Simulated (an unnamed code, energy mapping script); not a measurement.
**MnN in the zinc-blende structure: J from the energies of magnetic orders**

Wanted: the magnetic order of MnN in the zinc-blende structure, its couplings and an estimate of its ordering temperature, by PBE+U (4 eV).

Main program and level: unnamed code; PBE with U = 4 eV on Mn d, ortho-atomic projectors; plane waves, U on orthogonalised atomic orbitals unless named otherwise, collinear spin, no spin–orbit coupling.

Most raw output is cut from this account.

**1. Starting point**

The structure is cubic, space group F-43m (No. 216). The conventional cell has a = 4.699 Å, b = 4.699 Å, c = 4.699 Å, α = 90.00°, β = 90.00°, γ = 90.00°. Nearest to Mn lie 4 N at 2.03 Å. N has 4 Mn at 2.03 Å nearest. zincblende prototype, lattice guessed from radii. Farther neighbours and most contacts between anions are not listed.

Structure file:

```cif
data_structure
_symmetry_space_group_name_H-M 'P 1'
_symmetry_Int_Tables_number 1
_cell_length_a 3.3228
_cell_length_b 3.3228
_cell_length_c 3.3228
_cell_angle_alpha 60.000
_cell_angle_beta 60.000
_cell_angle_gamma 60.000
_cell_volume 25.94
loop_
_atom_site_label
_atom_site_type_symbol
_atom_site_fract_x
_atom_site_fract_y
_atom_site_fract_z
_atom_site_occupancy
Mn1 Mn 0.00000 0.00000 0.00000 1
N2 N 0.25000 0.25000 0.25000 1
```

This cell was built for the study (zincblende prototype, lattice guessed from radii), not taken from an experiment; the compound need not form in this structure.

The cell was relaxed beforehand in the unnamed code under PBE with U = 4 eV on Mn d, ortho-atomic projectors, from parallel moments.

A Hubbard U penalises fractional filling of the shell. It raises the cost of virtual hops to the neighbours, so couplings that rest on such hops usually weaken.

**2. Order 1: parallel, cell A of 4 atoms**

The parallel order is the zero of energy for this cell and mesh.

Input file input.yaml:

```yaml
crystal:
  lattice:
    - [0.0, -2.349605873, -2.349605873]
    - [0.0, 2.349605873, -2.349605873]
    - [4.699211746, 0.0, 0.0]
  atoms:
    - { symbol: Mn, position: [0.5, 0.5, 0.5], spin: 4.5 }
    - { symbol: Mn, position: [0.0, 0.0, 0.0], spin: 4.5 }
    - { symbol: "N", position: [0.0, 0.5, 0.75] }
    - { symbol: "N", position: [0.5, 0.0, 0.25] }
magnetization:
  spin_polarized: true
kpoints:
  mp_grid: { grid: [11, 11, 8] }
hamiltonian:
  xc: pbe
  hubbard:
    sites: [{ species: Mn, l: d, u_eff: 4.0 }]
    projectors: ortho-atomic
scf:
  occupations: { method: fermi_dirac, width: 0.05 }
  max_iter: 4
output:
  eigenvalues: true
```

On the command line:

```
$ dft run input.yaml --threads 4 --pin off --max-ram 8192MiB --backend cpu --events-out ev --progress --plain --runs-dir out
```

It took 10 s on 4 threads of Arm Neoverse V1, shared host; peak memory 0.53 GiB.

The program's message: “Error: did not converge after 4 iterations: onsite_residual = 1.73e-1 (threshold 1.00e-7), under the density mixer `msr1`, which `scf.mixing.algorithm: auto` chose by the deck's other keys (type `scf. …”

The fault put into the input: too few SCF iterations.

**3. Parallel start in cell B (4 atoms)**

The parallel order again, as the reference for this cell.

input.yaml, the sections that differ from step 2:

```yaml
crystal:
  lattice:
    - [0.0, -2.349605873, -2.349605873]
    - [-2.349605873, 0.0, -2.349605873]
    - [2.349605873, 2.349605873, -4.699211746]
  atoms:
    - { symbol: Mn, position: [0.5, 0.5, 0.5], spin: 4.5 }
    - { symbol: Mn, position: [0.0, 0.0, 0.0], spin: 4.5 }
    - { symbol: "N", position: [0.125, 0.125, 0.625] }
    - { symbol: "N", position: [0.625, 0.625, 0.125] }
kpoints:
  mp_grid: { grid: [13, 13, 13] }
# magnetization, hamiltonian, scf, output: as in step 2
```

The job ended after 22 s (4 threads; peak memory 0.86 GiB).

The program's message: “Error: did not converge after 4 iterations: onsite_residual = 1.73e-1 (threshold 1.00e-7), under the density mixer `msr1`, which `scf.mixing.algorithm: auto` chose by the deck's other keys (type `scf. …”

The fault put into the input: too few SCF iterations.

**4. Order 3: parallel, cell C of 6 atoms**

A new cell needs its own zero of energy.

input.yaml, the sections that differ from step 3:

```yaml
crystal:
  lattice:
    - [0.0, 2.349605873, 2.349605873]
    - [0.0, 2.349605873, -2.349605873]
    - [-7.048817619, -2.349605873, 0.0]
  atoms:
    - { symbol: Mn, position: [0.0, 0.0, 0.0], spin: 4.5 }
    - { symbol: Mn, position: [0.333333333, 0.333333333, 0.666666667], spin: 4.5 }
    - { symbol: Mn, position: [0.666666667, 0.666666667, 0.333333333], spin: 4.5 }
    - { symbol: "N", position: [0.416666667, 0.916666667, 0.833333333] }
    - { symbol: "N", position: [0.75, 0.25, 0.5] }
    - { symbol: "N", position: [0.083333333, 0.583333333, 0.166666667] }
kpoints:
  mp_grid: { grid: [11, 11, 11] }
# magnetization, hamiltonian, scf, output: as in step 3
```

It took 29 s on 4 threads; peak memory 0.84 GiB.

The program's message: “Error: did not converge after 4 iterations: onsite_residual = 2.59e-1 (threshold 1.00e-7), under the density mixer `msr1`, which `scf.mixing.algorithm: auto` chose by the deck's other keys (type `scf. …”

The fault put into the input: too few SCF iterations.

**5. Order 4: parallel, cell D of 6 atoms**

input.yaml, the sections that differ from step 4:

```yaml
crystal:
  lattice:
    - [0.0, -2.349605873, -2.349605873]
    - [-4.699211746, 0.0, 0.0]
    - [2.349605873, 4.699211746, -2.349605873]
  atoms:
    - { symbol: Mn, position: [0.666666667, 0.666666667, 0.333333333], spin: 4.5 }
    - { symbol: Mn, position: [0.333333333, 0.333333333, 0.666666667], spin: 4.5 }
    - { symbol: Mn, position: [0.0, 0.0, 0.0], spin: 4.5 }
    - { symbol: "N", position: [0.166666667, 0.416666667, 0.333333333] }
    - { symbol: "N", position: [0.833333333, 0.083333333, 0.666666667] }
    - { symbol: "N", position: [0.5, 0.75, 0.0] }
# magnetization, kpoints, hamiltonian, scf, output: as in step 4
```

It took 48 s on 4 threads; peak memory 1.3 GiB.

The run stopped without converging, so none of its numbers is a property of the system.

The program's message: “Error: did not converge after 4 iterations: onsite_residual = 2.59e-1 (threshold 1.00e-7), under the density mixer `msr1`, which `scf.mixing.algorithm: auto` chose by the deck's other keys (type `scf. …”

The fault put into the input: too few SCF iterations.

**6. Run 5 (parallel; cell E, 6 atoms)**

input.yaml, the sections that differ from step 5:

```yaml
crystal:
  lattice:
    - [0.0, 2.349605873, 2.349605873]
    - [-2.349605873, 0.0, -2.349605873]
    - [-4.699211746, -4.699211746, 4.699211746]
  atoms:
    - { symbol: Mn, position: [0.0, 0.0, 0.0], spin: 4.5 }
    - { symbol: Mn, position: [0.333333333, 0.666666667, 0.666666667], spin: 4.5 }
    - { symbol: Mn, position: [0.666666667, 0.333333333, 0.333333333], spin: 4.5 }
    - { symbol: "N", position: [0.333333333, 0.666666667, 0.916666667] }
    - { symbol: "N", position: [0.666666667, 0.333333333, 0.583333333] }
    - { symbol: "N", position: [0.0, 0.0, 0.25] }
kpoints:
  mp_grid: { grid: [12, 12, 5] }
# magnetization, hamiltonian, scf, output: as in step 5
```

The job ended after 16 s (4 threads; peak memory 0.63 GiB).

The program's message: “Error: did not converge after 4 iterations: onsite_residual = 2.59e-1 (threshold 1.00e-7), under the density mixer `msr1`, which `scf.mixing.algorithm: auto` chose by the deck's other keys (type `scf. …”

The fault put into the input: too few SCF iterations.

**7. From energies to couplings**

Each energy difference is a sum of couplings weighted by the pairs that the order reverses. A few near shells are fitted to the differences by least squares. Energies are those extrapolated to zero occupation width, not the free energies F.

No pair of orders in one cell converged with its signs kept, so no coupling can be fitted.

**8. Results**

```yaml
couplings: not obtained
```

In words: The runs did not converge or finish, so there are no energies to compare. The fault in the inputs: too few SCF iterations.

[Logs and program files are shortened in this print: banners, set-up blocks, solver, clock and traceback lines can be left out without a mark of their own.]

[Logs are printed without paths, hosts, clocks, repeated set-up lines and the standing remarks that a program may print on its own settings, such as how far it seeks lower states.]

[Hosts, paths, dates, database ids (printed as entryN), source tags and the programs' standing remarks are cut or masked in the printed files.]

[Where a cell is said to come from a database of computed structures, the database is the Materials Project.]
